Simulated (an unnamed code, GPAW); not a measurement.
# Al2S2 under honeycomb GeS, AB in an electric field, part 2 of 2

Wanted: the out-of-plane polarisability of Al2S2 under honeycomb GeS, AB.

GPAW 26.7.0 and the unnamed code; unnamed-code plane waves; layer without images along its normal, relaxation of atoms and in-plane cell, with D3(BJ) dispersion (the session's first sound run).

So far. Step 5 (In a field): The dipole is now -0.0186 e Å, against 0.042 in the run without a field. Step 8 (Field on): The dipole is now 0.102 e Å, against 0.042 in the run without a field.

## Step 9: Field on (continued)

Electrostatic potential energy of an electron (without an applied field's), less the Fermi level, planar mean against z:

```csv
z (Å),"electrostatic potential energy of an electron (without an applied field's), less the Fermi level, planar mean (eV)"
0.0,4.75
0.5,6.11
1.0,6.11
1.5,6.11
2.0,6.11
2.5,6.11
3.0,6.11
3.5,6.11
4.0,6.11
4.5,6.11
5.0,6.11
5.5,6.09
6.0,6.02
6.5,5.68
7.0,4.11
7.5,-2.66
8.0,-15.5
8.5,-8.85
9.0,-9.84
9.5,-5.14
10.0,0.951
10.5,2.14
11.0,-1.70
11.5,-9.04
12.0,-9.33
12.5,-13.5
13.0,-10.9
13.5,0.681
14.0,3.85
14.5,4.05
15.0,1.88
15.5,-7.33
16.0,-14.9
16.5,-7.17
17.0,-13.7
17.5,-11.1
18.0,-1.36
18.5,2.09
19.0,3.05
19.5,3.30
20.0,3.37
20.5,3.38
21.0,3.39
21.5,3.39
22.0,3.39
22.5,3.39
23.0,3.39
23.5,3.39
24.0,3.39
24.5,3.39
25.0,3.96
```

The dipole is now 0.162 e Å, against 0.042 in the run without a field.

## Step 10: In a field

The input, run.py:

```python
import json
import numpy as np
from ase import Atoms
from gpaw import GPAW, PW
from gpaw.external import ConstantElectricField

slab = Atoms(
    ['S', 'Al', 'Al', 'S', 'S', 'Ge'],
    positions=[
        [-0.00000, 2.03304, 8.00000],
        [-0.00000, 0.00000, 9.08814],
        [-0.00000, 0.00000, 11.66569],
        [-0.00000, 2.03304, 12.75050],
        [-0.00000, 0.00000, 15.86377],
        [1.76066, 1.01652, 17.20658]],
    cell=[[3.52133, -0.0, 0.0], [-1.76066, 3.04956, -0.0], [0.0, -0.0, 25.2066]],
    pbc=[True, True, False])

slab.calc = GPAW(mode=PW(400), xc='PBE', kpts={'size': (9, 9, 1), 'gamma': True},
                 occupations={'name': 'fermi-dirac', 'width': 0.05}, nbands='200%',
                 convergence={'density': 1e-05}, maxiter=200,
                 poissonsolver={'dipolelayer': 'xy'},
                 external=ConstantElectricField(0.3, [0, 0, 1]),
                 symmetry={'tolerance': 1e-3}, txt='slab.txt')
result = {}
energy = slab.get_potential_energy()
fermi = slab.calc.get_fermi_level()
v = slab.calc.get_electrostatic_potential().mean((0, 1)) - fermi
n = slab.calc.get_pseudo_density().mean((0, 1))
L = slab.cell[2, 2]
z = np.arange(len(v)) * L / len(v)
low, high = slab.positions[:, 2].min(), slab.positions[:, 2].max()
below, above = np.interp([low - 5.8, high + 5.8], z, v)
slopes = [np.interp(x, z, np.gradient(v, z)) for x in (low - 5.8, high + 5.8)]
eps = np.array([[slab.calc.get_eigenvalues(k, s) for k in range(len(slab.calc.get_ibz_k_points()))]
                for s in range(slab.calc.get_number_of_spins())]) - fermi
top, bottom = eps[eps < 0].max(), eps[eps > 0].min()
dipole = slab.get_dipole_moment()[2]
print(f'energy {energy:.4f} eV, Fermi level {fermi:.4f} eV, dipole {dipole:.5f} e A')
print(f'potential 5.8 A off the faces, from the Fermi level: lower {below:.4f} eV, upper {above:.4f} eV')
print(f'slope of the potential there: lower {slopes[0]:.5f}, upper {slopes[1]:.5f} eV/A')
print(f'nearest levels on the mesh: {top:.4f} and {bottom:.4f} eV')
print('magnetic moment', round(slab.get_magnetic_moment(), 3))
result.update(energy=energy, fermi=fermi, dipole=dipole, below=below, above=above, slopes=slopes, edges=[top, bottom],
              z=z.tolist(), v=v.tolist(), n=n.tolist(), positions=slab.positions.tolist(),
              forces=slab.get_forces(apply_constraint=False).tolist(), moments=slab.get_magnetic_moments().tolist())
json.dump(result, open('result.json', 'w'))
```

Launch:

```sh
$ OMP_NUM_THREADS=1 OPENBLAS_NUM_THREADS=1 python run.py
```

Electrostatic potential energy of an electron (without an applied field's), less the Fermi level, planar mean against z:

```csv
z (Å),"electrostatic potential energy of an electron (without an applied field's), less the Fermi level, planar mean (eV)"
0.0,4.74
0.5,6.61
1.0,6.61
1.5,6.61
2.0,6.61
2.5,6.61
3.0,6.61
3.5,6.61
4.0,6.61
4.5,6.61
5.0,6.60
5.5,6.58
6.0,6.51
6.5,6.17
7.0,4.57
7.5,-2.22
8.0,-15.1
8.5,-8.51
9.0,-9.55
9.5,-4.89
10.0,1.16
10.5,2.30
11.0,-1.58
11.5,-8.96
12.0,-9.29
12.5,-13.5
13.0,-11.0
13.5,0.582
14.0,3.72
14.5,3.90
15.0,1.70
15.5,-7.55
16.0,-15.2
16.5,-7.48
17.0,-14.1
17.5,-11.5
18.0,-1.81
18.5,1.61
19.0,2.55
19.5,2.79
20.0,2.86
20.5,2.87
21.0,2.88
21.5,2.88
22.0,2.88
22.5,2.88
23.0,2.88
23.5,2.88
24.0,2.88
24.5,2.88
25.0,3.65
```

The dipole is now 0.221 e Å, against 0.042 in the run without a field.

## Step 11: The series

The members are put on one axis.

This step: induced dipole against applied field (GPAW 26.7.0).

Dipole along the normal against field:

| field (V/Å) | dipole along the normal (e·Å) |
| --- | --- |
| -0.200 | -0.0789 |
| -0.100 | -0.0186 |
| -0.050 | 0.0115 |
| 0.000 | 0.0423 |
| 0.050 | 0.0715 |
| 0.100 | 0.102 |
| 0.200 | 0.162 |
| 0.300 | 0.221 |

## Step 12: Summary of results

```yaml
work_function_upper_and_lower_face_fermi_level_placed_in_the_gap_by_the_smearing: 4.419 and 5.118 eV
ionisation_energy_from_the_upper_face_highest_filled_level_on_the_mesh: 5.38 eV
electron_affinity_from_the_upper_face_lowest_empty_kohn_sham_level_on_the_mesh: 3.49 eV
dipole_along_the_normal: 0.0423 e Å
induced_dipole_per_field: 0.601 e Å per V/Å
out_of_plane_polarisability_per_area_alpha_eps_0_a: 10.1 Å
```

What this shows: The field induces 0.601 e Å per V/Å, a polarisable thickness α/(ε0 A) of 10.1 Å beside 9.21 Å between the outermost nuclei. A perfect conductor would give the distance between its two image planes; a dielectric of thickness t gives t(1 - 1/ε). The two faces differ by 0.70 eV, the step that the slab's dipole makes (e p/(ε0 A) gives 0.71 eV), so the dipole layer is needed. The levels nearest the Fermi level on the mesh lie 1.89 eV apart, so the slab is gapped there: the smearing puts the Fermi level inside the gap, and from either face the ionisation energy is the work function plus 0.96 eV. Both are Kohn-Sham levels on the mesh, and semilocal gaps are too small, so the affinity tends to come out too large and the ionisation energy too small. The induced dipole is linear in the field over this range. The layers' spacing was relaxed with a D3(BJ) dispersion term, which the later single points do not need. The two layers were forced onto one 1×1 cell, so each is strained from its own lattice constant, in some pairs by much; the numbers describe this forced stack. The layer's cell and atoms come from the relaxation; spin-orbit coupling and temperature are left out.

[Logs are printed without paths, hosts, clocks, repeated set-up lines and the standing remarks that a program may print on its own settings, such as how far it seeks lower states.]

[Hosts, paths, dates, database ids (printed as entryN), source tags and the programs' standing remarks are cut or masked in the printed files.]
